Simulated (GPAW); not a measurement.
# Polarising 1T-HfSSe monolayer with a field along the normal

The dipole of the cell at several fields, atoms fixed. What does the strongest field give, and what length does the slope stand for?

**Method.** GPAW 26.7.0, plane waves (400 eV), PAW setups, PBE, 9×9 mesh, a dipole layer in the vacuum; geometry relaxed without an applied field with GPAW. The cell's area is 11.94 Å², and e/ε0 = 180.95 V Å.

The runs, one held back:

| field (V/Å) | dipole (e Å) |
| --- | --- |
| −0.2 | −0.0637 |
| −0.1 | −0.0312 |
| −0.05 | −0.0149 |
| 0.05 | 0.0176 |
| 0.1 | 0.0339 |
| 0.2 | 0.0665 |
| 0.3 | ? |

To predict: What is the dipole at 0.3 V/Å?

Worked answer. A line through the 6 points has the slope α = 0.325 e Å per V/Å and the intercept p₀ = 0.0014 e Å (r.m.s. residual 2.7e−05). At 0.3 V/Å it gives p = 0.0014 + 0.325 × 0.3 = 0.0990 e Å; the run gives 0.0991 e Å, so the response stays linear to 0.0 % of the induced part. Dividing by ε0 and the area: α/(ε0 A) = 0.325 × 180.95 / 11.94 = 4.93 Å, against 3.02 Å between the outer nuclei. For a gapped layer this length is t(1 − 1/ε), so it fixes ε only once a thickness t is chosen.

Caveats: This is the electronic response alone; ions that move would add to it in polar layers. No run was spin-polarised, so magnetic states weren't tested. Spin-orbit coupling is left out, which matters for the heavier atoms here.

Measured cost of this study's runs, whether or not they are used above (GPAW, PBE, HfSeS, 3 atoms, k-mesh 9×9), all on 1 thread of Arm Neoverse V2, shared host:

| run | cutoff | runs | wall time |
| --- | --- | --- | --- |
| relaxation | 600 eV | 1 | 3.5 min |
| whole script | 400 eV | 8 | 19 to 65 s each |
